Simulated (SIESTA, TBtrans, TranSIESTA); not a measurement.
# In chain with an S atom on top of one atom: electron transport, part 4 of 5

How does In chain with an S atom on top of one atom carry current as the voltage rises? The current runs along the third cell vector; the first and last atoms are layers of the leads.

SIESTA 5.4.2, TranSIESTA 5.4.2 and TBtrans 5.4.2; PBE, numerical atomic orbitals (DZP), PseudoDojo norm-conserving files converted to PSML; Green functions with half-infinite leads (the session's first sound run).

So far, transmission at the Fermi level: step 4 (transmission at zero bias) 1.09; step 6 (bias 0.2 V) 1.08; step 8 (bias 0.4 V) 0.989; step 10 (bias 0.6 V) 0.991; step 11 (bias 0.8 V) 0.992.

## (12) Transmission and current under bias, case first run, bias 1 V

Level of this step: PBE, numerical atomic orbitals (DZP), PseudoDojo norm-conserving files converted to PSML; open system by non-equilibrium Green functions (TBtrans).

The self-consistent run for this step, of the same form as before, is left out; it ended after 15 cycles with 0.013 electron out of balance.

TBT.fdf reads:

```
TS.Voltage 1.0 eV
%block TBT.k
  1 0 0 0.0
  0 1 0 0.0
  0 0 1 0.0
%endblock TBT.k
%block TBT.Contour.line
  from -2.0125 eV to 2.0125 eV
  delta 0.025 eV
  method mid-rule
%endblock TBT.Contour.line
TBT.T.Bulk true
TBT.DOS.Gf true
TBT.T.Eig 3
TBT.Elecs.Eta 0.0001 eV
TBT.DOS.A true
TBT.Current.Orb true
%include DEV.fdf
```

Launch:

```sh
> OMP_NUM_THREADS=1 mpirun -n 4 tbtrans TBT.fdf > main.tbt1.out
```

The program printed:

```text
[set-up: chosen lines alone; mixer, timer, moment and ruler lines and repeats of a warning are left out throughout]
                           *  WELCOME TO TBtrans  *
reinit: Reading from file TBT.fdf
reinit: System Label: DEV
tbt: Number of transport k-points = 1
tbt: Electronic temperature (reference)             =  300.0000 K
tbt: Voltage                                        =    1.0000 Volts
tbt:           >> Electrodes <<
tbt: >> Left
tbt:   Chemical shift                               =    0.500000 eV
tbt:   Electronic temperature                       =  300.000000 K
[...]
tbt:   Chemical shift                               =   -0.500000 eV
tbt:   Electronic temperature                       =  300.000000 K
tbt:   Electrode self-energy imaginary Eta          =  0.1000E-03 eV
ts:              >> TBtrans contour <<
 Left principal cell is perfect!
 Right principal cell is perfect!
Region (6): [A]-device
  [ 4 -- 9 ]
  [ 1 -- 3 ]
  [ 4 -- 5 ]
  [ 10 -- 12 ]
  [ 8 -- 9 ]
Region (3): [TRI] device region
tbt: [memory] sum of electrode and sparse: 949.520 kB
tbt: Estimated file size of DEV.TBT.nc: 5.660 MB
[...]
Currents (ensure entire Fermi function window):
Left -> Right, V [V] / I [A]:  1.00000     V / 0.391521E-04 A
Left -> Right, V [V] / P [W]:  1.00000     V / -.190615E-04 W
```

Run time: 1.4 s. Hardware: 4 MPI ranks of Arm Neoverse V2, shared host; peak memory 0.2 GiB.

One spin; bias 1 V; set to 0 where a lead has no channel. Table of transmission by energy, zero at the mean Fermi level:

| energy (eV) | transmission |
| --- | --- |
| -2.000 | 0 |
| -1.900 | 0 |
| -1.800 | 0 |
| -1.700 | 0.812 |
| -1.650 | 0.835 |
| -1.600 | 0.822 |
| -1.500 | 0.676 |
| -1.400 | 0 |
| -1.300 | 0 |
| -1.200 | 0 |
| -1.100 | 0 |
| -1.000 | 0 |
| -0.900 | 0 |
| -0.800 | 0 |
| -0.700 | 0.633 |
| -0.600 | 0.878 |
| -0.500 | 0.944 |
| -0.400 | 0.969 |
| -0.300 | 0.981 |
| -0.200 | 0.988 |
| -0.100 | 0.991 |
| 0.000 | 0.993 |
| 0.100 | 0.994 |
| 0.200 | 0.994 |
| 0.300 | 0.992 |
| 0.400 | 1.15 |
| 0.500 | 1.16 |
| 0.600 | 1.18 |
| 0.700 | 1.21 |
| 0.800 | 1.24 |
| 0.900 | 1.27 |
| 1.000 | 1.31 |
| 1.100 | 1.35 |
| 1.200 | 1.39 |
| 1.300 | 1.44 |
| 1.400 | 1.48 |
| 1.500 | 1.52 |
| 1.600 | 1.56 |
| 1.700 | 1.59 |
| 1.800 | 1.62 |
| 1.900 | 1.65 |
| 2.000 | 1.67 |

The current is 78.3 μA for both spins, so I/V is 1.01 G0. TBtrans prints one spin, half of that.

## (13) Current against voltage, case first run

This step: PBE, numerical atomic orbitals (DZP), PseudoDojo norm-conserving files converted to PSML; open system by non-equilibrium Green functions (SIESTA post-processed).

The currents of all voltages are gathered, beside the estimate that a fixed zero-bias T(E) would give.

Current through one cell, both spins against bias:

| bias (V) | self-consistent (μA) | from the zero-bias transmission (μA) |
| --- | --- | --- |
| 0.000 | 0 | 0 |
| 0.200 | 16.4 | 16.7 |
| 0.400 | 31.7 | 33.0 |
| 0.600 | 47.1 | 48.7 |
| 0.800 | 62.6 | 64.2 |
| 1.000 | 78.3 | 79.5 |

## (14) The open system under bias, case bias reversed, bias -0.2 V

This step: PBE, numerical atomic orbitals (DZP), PseudoDojo norm-conserving files converted to PSML; open system by non-equilibrium Green functions (TranSIESTA 5.4.2).

The bias is reversed, starting again from a zero-bias density: -0.2 V.

DEV.fdf reads:

```
SystemLabel DEV
NumberOfAtoms 12
NumberOfSpecies 2
%block ChemicalSpeciesLabel
  1 49 In
  2 16 S
%endblock ChemicalSpeciesLabel
LatticeConstant 1.0 Ang
%block LatticeVectors
  9.000000 0.000000 0.000000
  0.000000 9.000000 0.000000
  0.000000 0.000000 32.450000
%endblock LatticeVectors
AtomicCoordinatesFormat Ang
%block AtomicCoordinatesAndAtomicSpecies
  4.500000 4.500000 1.475000 1
  4.500000 4.500000 4.425000 1
  4.500000 4.500000 7.375000 1
  4.500000 4.500000 10.325000 1
  4.500000 4.500000 13.275000 1
  4.500000 4.500000 16.225000 1
  6.803000 4.500000 16.225000 2
  4.500000 4.500000 19.175000 1
  4.500000 4.500000 22.125000 1
  4.500000 4.500000 25.075000 1
  4.500000 4.500000 28.025000 1
  4.500000 4.500000 30.975000 1
%endblock AtomicCoordinatesAndAtomicSpecies
XC.Functional GGA
XC.Authors PBE
PAO.BasisSize DZP
PAO.EnergyShift 0.01 Ry
PAO.SplitNorm 0.15
Mesh.Cutoff 250 Ry
ElectronicTemperature 300 K
Spin non-polarized
MaxSCFIterations 120
SCF.MustConverge true
SCF.DM.Tolerance 0.002
SCF.H.Tolerance 0.03 eV
TS.SCF.DM.Tolerance 0.0001
TS.SCF.H.Tolerance 3.675e-04 Ry
SCF.Mixer.Method Pulay
SCF.Mixer.Weight 0.1
SCF.Mixer.History 4
WriteMullikenPop 1
%block kgrid.MonkhorstPack
  1 0 0 0.0
  0 1 0 0.0
  0 0 5 0.0
%endblock kgrid.MonkhorstPack
%block TS.Elecs
  Left
  Right
%endblock TS.Elecs
%block TS.Elec.Left
  HS ELEC.TSHS
  DM-init bulk
  chemical-potential Left
  semi-inf-direction -A3
  electrode-position 1
  bulk true
  Eta 0.0001 eV
  Out-of-core true
  tbt.Out-of-core false
%endblock TS.Elec.Left
%block TS.Elec.Right
  HS ELEC.TSHS
  DM-init bulk
  chemical-potential Right
  semi-inf-direction +A3
  electrode-position end -1
  bulk true
  Eta 0.0001 eV
  Out-of-core true
  tbt.Out-of-core false
%endblock TS.Elec.Right
%block TS.ChemPots
  Left
  Right
%endblock TS.ChemPots
%block TS.ChemPot.Left
  mu V/2
  contour.eq
    begin
      C-Left
      T-Left
    end
%endblock TS.ChemPot.Left
%block TS.Contour.C-Left
  part circle
  from -40.0 eV + V/2 to -10 kT + V/2
  points 25
  method g-legendre
%endblock TS.Contour.C-Left
%block TS.Contour.T-Left
  part tail
  from prev to inf
  points 10
  method g-fermi
%endblock TS.Contour.T-Left
%block TS.ChemPot.Right
  mu -V/2
  contour.eq
    begin
      C-Right
      T-Right
    end
%endblock TS.ChemPot.Right
%block TS.Contour.C-Right
  part circle
  from -40.0 eV - V/2 to -10 kT - V/2
  points 25
  method g-legendre
%endblock TS.Contour.C-Right
%block TS.Contour.T-Right
  part tail
  from prev to inf
  points 10
  method g-fermi
%endblock TS.Contour.T-Right
TS.Elecs.Neglect.Principal true
TS.Contours.Eq.Pole 2.5 eV
%block TS.Contours.nEq
  neq
%endblock TS.Contours.nEq
%block TS.Contour.nEq.neq
  part line
  from -|V|/2 - 5 kT to |V|/2 + 5 kT
  delta 0.02 eV
  method mid-rule
%endblock TS.Contour.nEq.neq
SaveElectrostaticPotential true
DM.UseSaveDM true
SolutionMethod transiesta
TS.Voltage -0.2 eV
TS.SCF.dQ.Converge false
TS.Contours.nEq.Eta 0.005 eV
```

Launch:

```sh
> OMP_NUM_THREADS=1 mpirun -n 4 siesta DEV.fdf > reverse.scf-0.2.out
```

The program printed:

```text
[...]
initatomlists: Number of atoms, orbitals, and projectors:     12   211   216
siesta: k-grid: Number of k-points = 3
ts: Voltage                                         =   -0.2000 Volts
Attempting to read DM, EDM from TSDE file... Succeeded...
InitMesh: MESH = 90 x 90 x 320 = 2592000
[...]
iscf     Eharris(eV)        E_KS(eV)     FreeEng(eV)     dDmax    Ef(eV) dHmax(eV)
[...]
ts-scf:   11   -24587.595039   -24587.591987   -24587.591987  0.000387 -3.325823  0.006101
ts-q:    70.159    38.160     0.843    38.160     0.847  0.928E-02
[...]
ts-q:    70.159    38.160     0.844    38.160     0.847  0.950E-02
ts-scf:   14   -24587.594207   -24587.594565   -24587.594565  0.000069 -3.325823  0.000919
[...]
SCF Convergence by DM+H criterion
max |DM_out - DM_in|         :     0.0000687786
max |H_out - H_in|      (eV) :     0.0009192576
     Q(TS) - Q(dev)          :     0.0095014075
SCF cycle converged after 14 iterations
Total charge                  [Q]  :    149.00950
Excess charge                [dQ]  :  9.50141E-03
siesta:         Total =  -20165.024538
siesta:         Fermi =      -3.325823
dhscf: Vacuum level (max, mean) =    0.936975    0.085349 eV
Job completed
```

The job ended after 15 s (4 MPI ranks; peak memory 1.1 GiB).

Electrostatic, mean over the points within 1.5 Å of the atoms' projections. The potential energy less that at 0 V, bias -0.2 V by z:

| z (Å) | potential energy less that at 0 V, bias -0.2 V (eV) |
| --- | --- |
| 0 | -0.100 |
| 1 | -0.100 |
| 2 | -0.100 |
| 3 | -0.100 |
| 4 | -0.100 |
| 5 | -0.101 |
| 6 | -0.101 |
| 7 | -0.101 |
| 8 | -0.102 |
| 9 | -0.102 |
| 10 | -0.102 |
| 11 | -0.0845 |
| 12 | -0.0681 |
| 13 | -0.0549 |
| 14 | -0.0364 |
| 15 | -0.0131 |
| 16 | -0.00366 |
| 17 | 0.00161 |
| 18 | 0.0141 |
| 19 | 0.0396 |
| 20 | 0.0516 |
| 21 | 0.0682 |
| 22 | 0.0920 |
| 23 | 0.0951 |
| 24 | 0.0963 |
| 25 | 0.0981 |
| 26 | 0.0998 |
| 27 | 0.100 |
| 28 | 0.100 |
| 29 | 0.100 |
| 30 | 0.100 |
| 31 | 0.101 |
| 32 | 0.101 |

The open region is not held to a fixed charge; it ends 0.0095 electron over neutrality, which is small.

## (15) Transmission and current under bias, case bias reversed, bias -0.2 V

This step: PBE, numerical atomic orbitals (DZP), PseudoDojo norm-conserving files converted to PSML; open system by non-equilibrium Green functions (TBtrans 5.4.2).

Edit TBT.fdf of step 12 so:

```diff
@@ -1,2 +1,2 @@
-TS.Voltage 1.0 eV
+TS.Voltage -0.2 eV
 %block TBT.k
```

Launch:

```sh
> OMP_NUM_THREADS=1 mpirun -n 4 tbtrans TBT.fdf > reverse.tbt-0.2.out
```

The program printed:

```text
[set-up: chosen lines alone; mixer, timer, moment and ruler lines and repeats of a warning are left out throughout]
                           *  WELCOME TO TBtrans  *
reinit: Reading from file TBT.fdf
reinit: System Label: DEV
tbt: Number of transport k-points = 1
tbt: Electronic temperature (reference)             =  300.0000 K
tbt: Voltage                                        =   -0.2000 Volts
tbt:           >> Electrodes <<
tbt: >> Left
tbt:   Chemical shift                               =   -0.100000 eV
tbt:   Electronic temperature                       =  300.000000 K
[...]
tbt:   Chemical shift                               =    0.100000 eV
tbt:   Electronic temperature                       =  300.000000 K
tbt:   Electrode self-energy imaginary Eta          =  0.1000E-03 eV
ts:              >> TBtrans contour <<
 Left principal cell is perfect!
 Right principal cell is perfect!
Region (6): [A]-device
  [ 4 -- 9 ]
  [ 1 -- 3 ]
  [ 4 -- 5 ]
  [ 10 -- 12 ]
  [ 8 -- 9 ]
Region (3): [TRI] device region
tbt: [memory] sum of electrode and sparse: 949.520 kB
tbt: Estimated file size of DEV.TBT.nc: 5.660 MB
[...]
Currents (ensure entire Fermi function window):
Left -> Right, V [V] / I [A]: -.200000     V / -.819135E-05 A
Left -> Right, V [V] / P [W]: -.200000     V / -.839831E-06 W
```

It took 1.4 s on 4 MPI ranks; peak memory 0.21 GiB.

One spin; bias -0.2 V; set to 0 where a lead has no channel. Transmission against energy, zero at the mean Fermi level:

| energy (eV) | transmission |
| --- | --- |
| -2.000 | 0 |
| -1.900 | 0 |
| -1.800 | 0 |
| -1.700 | 0 |
| -1.600 | 0 |
| -1.500 | 0 |
| -1.400 | 0 |
| -1.300 | 0 |
| -1.200 | 0 |
| -1.150 | 0.853 |
| -1.100 | 0.792 |
| -1.000 | 0.587 |
| -0.900 | 0.522 |
| -0.800 | 0.569 |
| -0.700 | 0.667 |
| -0.600 | 0.764 |
| -0.500 | 0.839 |
| -0.400 | 0.890 |
| -0.300 | 0.923 |
| -0.200 | 0.978 |
| -0.100 | 0.988 |
| 0.000 | 1.08 |
| 0.100 | 1.09 |
| 0.200 | 1.09 |
| 0.300 | 1.10 |
| 0.400 | 1.10 |
| 0.500 | 1.12 |
| 0.600 | 1.13 |
| 0.700 | 1.16 |
| 0.800 | 1.19 |
| 0.900 | 1.22 |
| 1.000 | 1.27 |
| 1.100 | 1.31 |
| 1.200 | 1.36 |
| 1.300 | 1.42 |
| 1.400 | 1.46 |
| 1.500 | 1.51 |
| 1.600 | 1.55 |
| 1.700 | 1.59 |
| 1.800 | 1.62 |
| 1.900 | 1.65 |
| 2.000 | 1.67 |

The current is -16.4 μA for both spins, so I/V is 1.06 G0. TBtrans prints one spin, half of that. By hand: Landauer's sum over the window from -0.1 to 0.1 eV: T at five even points is 0.988, 1.03, 1.08, 1.09, 1.09, Simpson's rule gives a mean of 1.06, and I ≈ 77.48 µS × 1.06 × -0.2 V = -16.4 μA, with sharp Fermi edges.

## (16) Transmission and current under bias, case bias reversed, bias -0.4 V

The self-consistent run for this step, of the same form as before, is left out; it ended after 13 cycles with 0.01 electron out of balance.

Edit TBT.fdf of step 15 so:

```diff
@@ -1,2 +1,2 @@
-TS.Voltage -0.2 eV
+TS.Voltage -0.4 eV
 %block TBT.k
```

Launch:

```sh
> OMP_NUM_THREADS=1 mpirun -n 4 tbtrans TBT.fdf > reverse.tbt-0.4.out
```

The program printed:

```text
[set-up: chosen lines alone; mixer, timer, moment and ruler lines and repeats of a warning are left out throughout]
                           *  WELCOME TO TBtrans  *
reinit: Reading from file TBT.fdf
reinit: System Label: DEV
tbt: Number of transport k-points = 1
tbt: Electronic temperature (reference)             =  300.0000 K
tbt: Voltage                                        =   -0.4000 Volts
tbt:           >> Electrodes <<
tbt: >> Left
tbt:   Chemical shift                               =   -0.200000 eV
tbt:   Electronic temperature                       =  300.000000 K
[...]
tbt:   Chemical shift                               =    0.200000 eV
tbt:   Electronic temperature                       =  300.000000 K
tbt:   Electrode self-energy imaginary Eta          =  0.1000E-03 eV
ts:              >> TBtrans contour <<
 Left principal cell is perfect!
 Right principal cell is perfect!
Region (6): [A]-device
  [ 4 -- 9 ]
  [ 1 -- 3 ]
  [ 4 -- 5 ]
  [ 10 -- 12 ]
  [ 8 -- 9 ]
Region (3): [TRI] device region
tbt: [memory] sum of electrode and sparse: 949.520 kB
tbt: Estimated file size of DEV.TBT.nc: 5.660 MB
[...]
Currents (ensure entire Fermi function window):
Left -> Right, V [V] / I [A]: -.400000     V / -.158704E-04 A
Left -> Right, V [V] / P [W]: -.400000     V / -.325322E-05 W
```

Elapsed: 1.4 s, on 4 MPI ranks; peak memory 0.21 GiB.

One spin; bias -0.4 V; set to 0 where a lead has no channel. Transmission against energy, zero at the mean Fermi level:

energy (eV), transmission and a bar:
```
   -2.000       0.00 
   -1.900       0.00 
   -1.800       0.00 
   -1.700       0.00 
   -1.600       0.00 
   -1.500       0.00 
   -1.400       0.00 
   -1.300       0.00 
   -1.200       0.00 
   -1.100       0.00 
   -1.000       0.49 #########
   -0.900       0.49 #########
   -0.800       0.56 ##########
   -0.700       0.67 ############
   -0.600       0.77 ##############
   -0.500       0.85 ###############
   -0.400       0.90 ################
   -0.300       0.97 #################
   -0.200       0.98 ##################
   -0.100       0.99 ##################
    0.000       0.99 ##################
    0.100       1.08 ###################
    0.200       1.10 ####################
    0.300       1.10 ####################
    0.400       1.11 ####################
    0.500       1.12 ####################
    0.600       1.14 ####################
    0.700       1.16 #####################
    0.800       1.19 #####################
    0.900       1.23 ######################
    1.000       1.27 #######################
    1.100       1.32 ########################
    1.200       1.37 #########################
    1.300       1.42 #########################
    1.400       1.47 ##########################
    1.500       1.51 ###########################
    1.600       1.55 ############################
    1.700       1.59 #############################
    1.800       1.62 #############################
    1.900       1.65 ##############################
    2.000       1.67 ##############################
```

The current is -31.7 μA for both spins, so I/V is 1.02 G0. TBtrans prints one spin, half of that.

## (17) Self-consistent junction under bias, case bias reversed, bias -0.6 V

This step: PBE, numerical atomic orbitals (DZP), PseudoDojo norm-conserving files converted to PSML; open system by non-equilibrium Green functions (TranSIESTA 5.4.2).

The bias moves on to -0.6 V from the last converged density.

Edit DEV.fdf of step 14 so:

```diff
@@ -135,3 +135,3 @@
 SolutionMethod transiesta
-TS.Voltage -0.2 eV
+TS.Voltage -0.6 eV
 TS.SCF.dQ.Converge false
```

Launch:

```sh
> OMP_NUM_THREADS=1 mpirun -n 4 siesta DEV.fdf > reverse.scf-0.6.out
```

The program printed:

```text
[...]
initatomlists: Number of atoms, orbitals, and projectors:     12   211   216
siesta: k-grid: Number of k-points = 3
ts: Voltage                                         =   -0.6000 Volts
Attempting to read DM, EDM from TSDE file... Succeeded...
InitMesh: MESH = 90 x 90 x 320 = 2592000
[...]
iscf     Eharris(eV)        E_KS(eV)     FreeEng(eV)     dDmax    Ef(eV) dHmax(eV)
[...]
ts-scf:   10   -24587.495854   -24587.491571   -24587.491571  0.000355 -3.325823  0.013712
ts-q:    70.164    38.160     0.836    38.160     0.851  0.103E-01
[...]
ts-q:    70.164    38.160     0.836    38.160     0.851  0.110E-01
ts-scf:   13   -24587.499430   -24587.497626   -24587.497626  0.000097 -3.325823  0.001367
[...]
SCF Convergence by DM+H criterion
max |DM_out - DM_in|         :     0.0000971205
max |H_out - H_in|      (eV) :     0.0013667960
     Q(TS) - Q(dev)          :     0.0109632239
SCF cycle converged after 13 iterations
Total charge                  [Q]  :    149.01096
Excess charge                [dQ]  :  1.09632E-02
siesta:         Total =  -20164.927599
siesta:         Fermi =      -3.325823
dhscf: Vacuum level (max, mean) =    0.933484    0.086875 eV
Job completed
```

The job ended after 15 s (4 MPI ranks; peak memory 1.1 GiB).

Electrostatic, mean over the points within 1.5 Å of the atoms' projections. Potential energy less that at 0 V, bias -0.6 V against z:

| z (Å) | potential energy less that at 0 V, bias -0.6 V (eV) |
| --- | --- |
| 0 | -0.300 |
| 1 | -0.301 |
| 2 | -0.301 |
| 3 | -0.302 |
| 4 | -0.302 |
| 5 | -0.303 |
| 6 | -0.304 |
| 7 | -0.304 |
| 8 | -0.306 |
| 9 | -0.306 |
| 10 | -0.299 |
| 11 | -0.254 |
| 12 | -0.204 |
| 13 | -0.168 |
| 14 | -0.124 |
| 15 | -0.0601 |
| 16 | -0.0262 |
| 17 | -0.0238 |
| 18 | 0.0292 |
| 19 | 0.140 |
| 20 | 0.189 |
| 21 | 0.244 |
| 22 | 0.316 |
| 23 | 0.307 |
| 24 | 0.299 |
| 25 | 0.302 |
| 26 | 0.306 |
| 27 | 0.306 |
| 28 | 0.305 |
| 29 | 0.304 |
| 30 | 0.303 |
| 31 | 0.303 |
| 32 | 0.302 |

The open region is not held to a fixed charge; it ends 0.011 electron over neutrality, which is small.

(Continued in part 5 of 5.)

[Logs are printed without paths, hosts, clocks, repeated set-up lines and the standing remarks that a program may print on its own settings, such as how far it seeks lower states.]

[Hosts, paths, dates, database ids (printed as entryN), source tags and the programs' standing remarks are cut or masked in the printed files.]

[The hand estimate by Mott's formula is printed only where it lies within 25 % of the full integral.]
